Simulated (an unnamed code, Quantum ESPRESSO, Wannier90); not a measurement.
# Ballistic channels from Wannier functions: straight chain of alternating Li and H, spacing 1.63 Å, part 4 of 5

Aim: a Wannier model and the conductance steps that follow from it, for this wire: straight chain of alternating Li and H, spacing 1.63 Å.

Quantum ESPRESSO 7.5 and Wannier90 3.1.0; plane-wave DFT, PBEsol, GBRV ultrasoft pseudopotentials; cross-check by the unnamed code with PAW datasets.

So far. Step 2 (Self-consistent run): The run needed 9 iterations to bring the estimated error under 1e-07 Ry. Step 6 (Wannier functions and transport): Bands and channels are those of the Wannier model: bands that were not projected, and all outside the frozen window, are missing or only approximate.

### Step 9. Localisation, bands and conductance, with dist_cutoff = 3.9

Level of this step: maximally localised Wannier functions and ballistic conductance; plane-wave DFT, PBEsol, GBRV ultrasoft pseudopotentials (Wannier90).

How much does a setting matter? One run is repeated with a change.

File wan_w.win:

```
num_wann = 2
num_bands = 10
num_iter = 200
num_print_cycles = 20
conv_tol = 1e-8
conv_window = 5
guiding_centres = true
dis_num_iter = 1500
dis_conv_tol = 1e-8
dis_win_min = -13.6787
dis_win_max = 6.3213
dis_froz_max = -1.1787
search_shells = 120
fermi_energy = -2.6787

transport = true
transport_mode = bulk
one_dim_axis = z
dist_cutoff = 3.9
dist_cutoff_mode = one_dim
tran_win_min = -4.0
tran_win_max = 2.0
tran_energy_step = 0.02

bands_plot = true
bands_num_points = 96
begin kpoint_path
G 0.0 0.0 0.0 Z 0.0 0.0 0.5
end kpoint_path

begin projections
Li:s
H:s
end projections

begin unit_cell_cart
ang
  8.0000000000 0.0000000000 0.0000000000
  0.0000000000 8.0000000000 0.0000000000
  0.0000000000 0.0000000000 3.2504000000
end unit_cell_cart

begin atoms_frac
  Li 0.0000000000 0.0000000000 0.0000000000
  H  0.0000000000 0.0000000000 0.5000000000
end atoms_frac

mp_grid = 1 1 12
begin kpoints
  0.0 0.0 0.0000000000
  0.0 0.0 0.0833333333
  0.0 0.0 0.1666666667
  0.0 0.0 0.2500000000
  0.0 0.0 0.3333333333
  0.0 0.0 0.4166666667
  0.0 0.0 0.5000000000
  0.0 0.0 0.5833333333
  0.0 0.0 0.6666666667
  0.0 0.0 0.7500000000
  0.0 0.0 0.8333333333
  0.0 0.0 0.9166666667
end kpoints
```

On the command line:

```bash
OMP_NUM_THREADS=1 wannier90.x wan_w > wan_w.run.log
```

Output:

```text
[banner, memory and clock lines left out]
+---------------------------------------------------+
             |                                                   |
             |                   WANNIER90                       |
             |                                                   |
             +---------------------------------------------------+
             |                                                   |
             |        Welcome to the Maximally-Localized         |
             |        Generalized Wannier Functions code         |
             |                             |
             |                                                   |
             |                                                   |
             |  Wannier90 Developer Group:                       |
             |    Giovanni Pizzi    (EPFL)                       |
             |    Valerio Vitale    (Cambridge)                  |
             |    David Vanderbilt  (Rutgers University)         |
             |    Nicola Marzari    (EPFL)                       |
             |    Ivo Souza         (Universidad del Pais Vasco) |
             |    Arash A. Mostofi  (Imperial College London)    |
             |    Jonathan R. Yates (University of Oxford)       |
             |                                                   |
             |  For the full list of Wannier90 3.x authors,      |
             |  please check the code documentation and the      |
             |  README on the GitHub page of the code            |
             |                                                   |
             |                                                   |
             |                                                   |
             |  [ref] "Wannier90 as a community code:            |
             |        new features and applications",            |
             |        165902 (2020).                             |
             |            |
             |                                                   |
             |  in any publications arising from the use of      |
             |                                                   |
             |  [ref] "Maximally Localized Generalised Wannier   |
             |         Functions for Composite Energy Bands"     |
             |         N. Marzari and D. Vanderbilt              |
             |         Phys. Rev. B 56 12847 (1997)              |
             |                                                   |
             |  [ref] "Maximally Localized Wannier Functions     |
             |         for Entangled Energy Bands"               |
             |         I. Souza, N. Marzari and D. Vanderbilt    |
             |         Phys. Rev. B 65 035109 (2001)             |
             |                                                   |
             |                                                   |
             | Copyright (c) 1996-2020                           |
             |        The Wannier90 Developer Group and          |
             |        individual contributors                    |
             |                                                   |
             |      Release: 3.1.0        5th March    2020      |
             |                                                   |
             | This program is free software; you can            |
             | redistribute it and/or modify it under the terms  |
             | of the GNU General Public License as published by |
             | the Free Software Foundation; either version 2 of |
             | the License, or (at your option) any later version|
             |                                                   |
             | This program is distributed in the hope that it   |
             | will be useful, but WITHOUT ANY WARRANTY; without |
             | even the implied warranty of MERCHANTABILITY or   |
             | FITNESS FOR A PARTICULAR PURPOSE. See the GNU     |
             | General Public License for more details.          |
             |                                                   |
             | You should have received a copy of the GNU General|
             | Public License along with this program; if not,   |
             | write to the Free Software Foundation, Inc.,      |
             | 675 Mass Ave, Cambridge, MA 02139, USA.           |
             |                                                   |
             +---------------------------------------------------+
             +---------------------------------------------------+

 ******************************************************************************
 * -> Using CODATA 2006 constant values                                       *
 *    (                      *
 * -> Using Bohr value from CODATA                                            *
 ******************************************************************************

 Running in serial (with parallel executable)

                                    ------
                                    SYSTEM
                                    ------

                              Lattice Vectors (Ang)
                    a_1     8.000000   0.000000   0.000000
                    a_2     0.000000   8.000000   0.000000
                    a_3     0.000000   0.000000   3.250400

                   Unit Cell Volume:     208.02560  (Ang^3)

                        Reciprocal-Space Vectors (Ang^-1)
                    b_1     0.785398   0.000000   0.000000
                    b_2     0.000000   0.785398   0.000000
                    b_3     0.000000   0.000000   1.933050

 *----------------------------------------------------------------------------*
 |   Site       Fractional Coordinate          Cartesian Coordinate (Ang)     |
 +----------------------------------------------------------------------------+
 | Li   1   0.00000   0.00000   0.00000   |    0.00000   0.00000   0.00000    |
 | H    1   0.00000   0.00000   0.50000   |    0.00000   0.00000   1.62520    |
 *----------------------------------------------------------------------------*
                                ------------
                                K-POINT GRID
                                ------------

             Grid size =  1 x  1 x 12      Total points =   12

 *---------------------------------- MAIN ------------------------------------*
 |  Number of Wannier Functions               :                 2             |
 |  Number of Objective Wannier Functions     :                 2             |
 |  Number of input Bloch states              :                10             |
[...]
+----------------------------------------------------------------------------+
   Number of target bands to extract:    2

                   Unitarised projection of Wannier functions
   A_mn = <psi_m|g_n> --> S = A.A^+ --> U = S^-1/2.A
   In dis_project... done
   Using an inner window (linner = T)
   In dis_proj_froz... done

                   Extraction of optimally-connected subspace
 +---------------------------------------------------------------------+<-- DIS
 |  Iter     Omega_I(i-1)      Omega_I(i)      Delta (frac.)   |<-- DIS
 +---------------------------------------------------------------------+<-- DIS
       1       5.24892263       5.16633842       1.599E-02    <-- DIS
       2       5.19956342       5.11844413       1.585E-02    <-- DIS
       3       5.15418569       5.08515521       1.357E-02    <-- DIS
       4       5.11573296       5.05768481       1.148E-02    <-- DIS
       5       5.08342660       5.03473677       9.671E-03    <-- DIS
       6       5.05632260       5.01541454       8.156E-03    <-- DIS
       7       5.03353027       4.99901149       6.905E-03    <-- DIS
       8       5.01427193       4.98496469       5.879E-03    <-- DIS
       9       4.99789366       4.97282475       5.041E-03    <-- DIS
      10       4.98385691       4.96223261       4.358E-03    <-- DIS
      11       4.97172325       4.95290120       3.800E-03    <-- DIS
      12       4.96113830       4.94460093       3.345E-03    <-- DIS
      13       4.95181672       4.93714812       2.971E-03    <-- DIS
      14       4.94352932       4.93039572       2.664E-03    <-- DIS
      15       4.93609224       4.92422600       2.410E-03    <-- DIS
      16       4.92935808       4.91854457       2.199E-03    <-- DIS
[...]
[... 338 further iterations ...]
[...]
368       4.79724131       4.79724125       1.110E-08    <-- DIS
     369       4.79724130       4.79724125       1.085E-08    <-- DIS
     370       4.79724130       4.79724125       1.061E-08    <-- DIS
     371       4.79724130       4.79724125       1.038E-08    <-- DIS
     372       4.79724130       4.79724125       1.015E-08    <-- DIS
     373       4.79724129       4.79724125       9.921E-09    <-- DIS
     374       4.79724129       4.79724125       9.702E-09    <-- DIS
     375       4.79724129       4.79724124       9.488E-09    <-- DIS

             <<<      Delta < 1.000E-08  over  3 iterations     >>>
             <<< Disentanglement convergence criteria satisfied >>>

        Final Omega_I     4.79724124 (Ang^2)

 +----------------------------------------------------------------------------+

 Writing checkpoint file wan_w.chk... done

 *------------------------------- WANNIERISE ---------------------------------*
 +--------------------------------------------------------------------+<-- CONV
 | Iter  Delta Spread     RMS Gradient      Spread (Ang^2)  |<-- CONV
 +--------------------------------------------------------------------+<-- CONV

 Initial State
  WF centre and spread    1  ( -0.000301, -0.000008,  0.000000 )     3.61206665
  WF centre and spread    2  (  0.000010,  0.000000,  1.625200 )     1.32817713
  Sum of centres and spreads ( -0.000291, -0.000008,  1.625200 )     4.94024378

      0     0.494E+01     0.0000000000        4.9402437856       0.07  <-- CONV
        O_D=      0.0000000 O_OD=      0.1430025 O_TOT=      4.9402438 <-- SPRD
 Cycle:      1
  WF centre and spread    1  ( -0.000317, -0.000008,  0.000000 )     3.63496117
  WF centre and spread    2  (  0.000012,  0.000000,  1.625200 )     1.25710600
  Sum of centres and spreads ( -0.000306, -0.000008,  1.625200 )     4.89206717

      1    -0.482E-01     0.4960618250        4.8920671735       0.07  <-- CONV
        O_D=      0.0000000 O_OD=      0.0948259 O_TOT=      4.8920672 <-- SPRD
 Delta: O_D=  0.4882170E-08 O_OD= -0.4817662E-01 O_TOT= -0.4817661E-01 <-- DLTA

             <<<     Delta < 1.000E-08  over  5 iterations     >>>
             <<< Wannierisation convergence criteria satisfied >>>

 Final State
  WF centre and spread    1  ( -0.000341, -0.000009,  0.000000 )     3.76064676
  WF centre and spread    2  (  0.000013,  0.000000,  1.625200 )     1.06070909
  Sum of centres and spreads ( -0.000328, -0.000009,  1.625200 )     4.82135585

         Spreads (Ang^2)       Omega I      =     4.797241244
        ================       Omega D      =     0.000000026
                               Omega OD     =     0.024114578
    Final Spread (Ang^2)       Omega Total  =     4.821355848

 Writing checkpoint file wan_w.chk... done

 *---------------------------------------------------------------------------*
 |                               PLOTTING                                    |
 *---------------------------------------------------------------------------*

 Translated centres
    translation centre in fractional coordinate:  0.000000  0.000000  0.250000
  WF centre     1  ( -0.000341, -0.000009,  0.000000 )
  WF centre     2  (  0.000013,  0.000000,  1.625200 )

 Calculating interpolated band-structure

 *---------------------------------------------------------------------------*
 |                              TRANSPORT                                    |
 *---------------------------------------------------------------------------*

 Calculation of Quantum Conductance and DoS: bulk mode

 Maximum imaginary part of the real-space Hamiltonian:     0.000000

     Maximum real part of the real-space Hamiltonian at each lattice point
            Lattice point R           Max |H_ij(R)|
                  -7                     0.000000
                  -6                     0.000000
                  -5                     0.000000
                  -4                     0.000000
                  -3                     0.000000
                  -2                     0.000000
                  -1                     1.222496
                   0                     4.862934
                   1                     1.222496
                   2                     0.000000
                   3                     0.000000
                   4                     0.000000
                   5                     0.000000
                   6                     0.000000
                   7                     0.000000

 Number of unit cells inside the principal layer:     1
 Number of Wannier Functions inside the principal layer:     2

 Calculating quantum conductance and density of states... done

 All done: wannier90 exiting
[key lines of the parts left out:]
|  Fermi energy (eV)                         :            -2.679             |
```

The changed values were drawn from a wide range, not chosen for quality; the comparison shows what they did here together.

The total spread is 4.82 against 4.82 Å². Between −2 and 1.5 eV the channel count differs from the first run's at 0 % of the energies, and at the Fermi level it is 0 against 0. Spreads don't depend on this cutoff; only the transport does.

[end of part 4 of 5]

[Logs are printed without paths, hosts, clocks, repeated set-up lines and the standing remarks that a program may print on its own settings, such as how far it seeks lower states.]

[Hosts, paths, dates, database ids (printed as entryN), source tags and the programs' standing remarks are cut or masked in the printed files.]

[Maps of the electrostatic potential energy from the unnamed code leave out the sawtooth potential of an applied field or a dipole correction, so their vacuum need not be flat; planar profiles and work functions include it.]
